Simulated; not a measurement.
Computed results, one entry a study.

```json
{"subject": "Sc2TiSiPb: relaxing a made-up structure", "lattice_ang": [[-2.1928, 2.1928, 6.3544], [2.1928, -2.1928, 6.3544], [2.1928, 2.1928, -6.3544]], "atoms": [["Pb", 0.0645, 0.0645, 0.0], ["Ti", 0.5667, 0.5667, 0.0], ["Sc", 0.2519, 0.7519, 0.5], ["Sc", 0.7519, 0.2519, 0.5], ["Si", 0.3726, 0.3726, 0.0]], "method": "DFT, r2SCAN, plane-wave PAW, files of the set soft_1, scalar-relativistic, no spin, cell and ions relaxed at zero pressure; PAW set soft_1", "program": "unnamed code", "settings": "cutoff 500 eV, 8×8×8 k-mesh, Fermi-Dirac occupations, smearing width 0.05 eV, PAW set soft 1", "cost": "1 run, 2.7 min in all on 4 threads of Arm Neoverse V1, shared host (the runs of this entry)", "notes": "Spin-orbit coupling is left out, which can matter for elements this heavy. The runs have no spin, and magnetism wasn’t tested.", "results": {"space_group_relaxed": "I4mm", "conventional_cell": "a = 4.386, b = 4.386, c = 12.709 Å; α = 90.0°, β = 90.0°, γ = 90.0°", "volume_per_atom": "24.44 Å³ (guess 21.78)"}}
```

[Logs are printed without paths, hosts, clocks, repeated set-up lines and the standing remarks that a program may print on its own settings, such as how far it seeks lower states.]

[Hosts, paths, dates, database ids (printed as entryN), source tags and the programs' standing remarks are cut or masked in the printed files.]
